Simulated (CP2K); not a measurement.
Two runs for the C K edge of 4-vinylpyridine. Run A: CP2K XAS_TDP, all-electron GAPW, PBEh(45%), aug-cc-pVDZ, TDA, no relativity. Run B has a fault in its input.

First lines with a strength over 0.0015. A:

```csv
atom,energy (eV),states,"strength, one atom"
C1 (bonded to C and 2 H),280.46,1,0.0485
,284.33,1,0.0061
,284.72,1,0.0167
,285.25,1,0.0040
,285.49,1,0.0023
C2 (bonded to 2 C and H),280.95,1,0.0417
,284.27,1,0.0121
,284.54,1,0.0141
,284.73,1,0.0039
,286.25,1,0.0022
C3 (bonded to 3 C),281.26,1,0.0469
,285.00,1,0.0115
,287.38,1,0.0028
,287.57,1,0.0024
,287.64,1,0.0026
C4 (bonded to 2 C and H),281.08,1,0.0451
,282.71,1,0.0034
,284.42,1,0.0118
,285.30,1,0.0023
,285.97,1,0.0034
"C5 (bonded to C, N and H)",281.73,1,0.0558
,285.21,1,0.0114
,286.13,1,0.0021
,286.73,1,0.0021
,286.82,1,0.0036
```

B:

| atom | energy (eV) | states | strength, one atom |
| --- | --- | --- | --- |
| C1 (bonded to C and 2 H) | 280.80 | 1 | 0.0534 |
|  | 284.49 | 1 | 0.0049 |
|  | 284.90 | 1 | 0.0137 |
|  | 285.38 | 1 | 0.0053 |
|  | 285.58 | 1 | 0.0018 |
| C2 (bonded to 2 C and H) | 280.98 | 1 | 0.0368 |
|  | 284.28 | 1 | 0.0123 |
|  | 284.55 | 1 | 0.0142 |
|  | 284.74 | 1 | 0.0039 |
|  | 285.36 | 1 | 0.0015 |
| C3 (bonded to 3 C) | 281.26 | 1 | 0.0457 |
|  | 285.00 | 1 | 0.0110 |
|  | 287.38 | 1 | 0.0028 |
|  | 287.57 | 1 | 0.0023 |
|  | 287.65 | 1 | 0.0026 |
| C4 (bonded to 2 C and H) | 281.10 | 1 | 0.0468 |
|  | 282.72 | 1 | 0.0028 |
|  | 284.43 | 1 | 0.0118 |
|  | 285.31 | 1 | 0.0024 |
|  | 285.98 | 1 | 0.0034 |
| C5 (bonded to C, N and H) | 281.74 | 1 | 0.0549 |
|  | 285.21 | 1 | 0.0115 |
|  | 286.13 | 1 | 0.0021 |
|  | 286.74 | 1 | 0.0021 |
|  | 286.82 | 1 | 0.0038 |

**Question.** What went wrong in run B?

The core orbitals of equivalent atoms are not localised (localisation to no). Against PBEh(45%) in aug-cc-pVDZ, the leading lines move by +0.34 eV (C1, to 280.80), +0.03 eV (C2, to 280.98), 0.00 eV (C3, to 281.26), +0.02 eV (C4, to 281.10) and +0.01 eV (C5, to 281.74); the strength of C1's goes from 0.0485 to 0.0534. The next line of C1 over the strength cut lies 3.69 eV higher, against 3.87. Another fault could leave a like mark.

What the underlying runs cost (CP2K, PBEh(45%), all-electron, C7H7N, 15 atoms, basis aug-cc-pVDZ), all on 2 threads of Arm Neoverse N1, shared host:

| run | wall time |
| --- | --- |
| core-level spectrum | 4.5 min |
| core-level spectrum (altered settings) | 1.8 min |

[Banner, clock and machine lines of the logs are left out without a mark of their own.]

[Logs are printed without paths, hosts, clocks, repeated set-up lines and the standing remarks that a program may print on its own settings, such as how far it seeks lower states.]

[Hosts, paths, dates, database ids (printed as entryN), source tags and the programs' standing remarks are cut or masked in the printed files.]
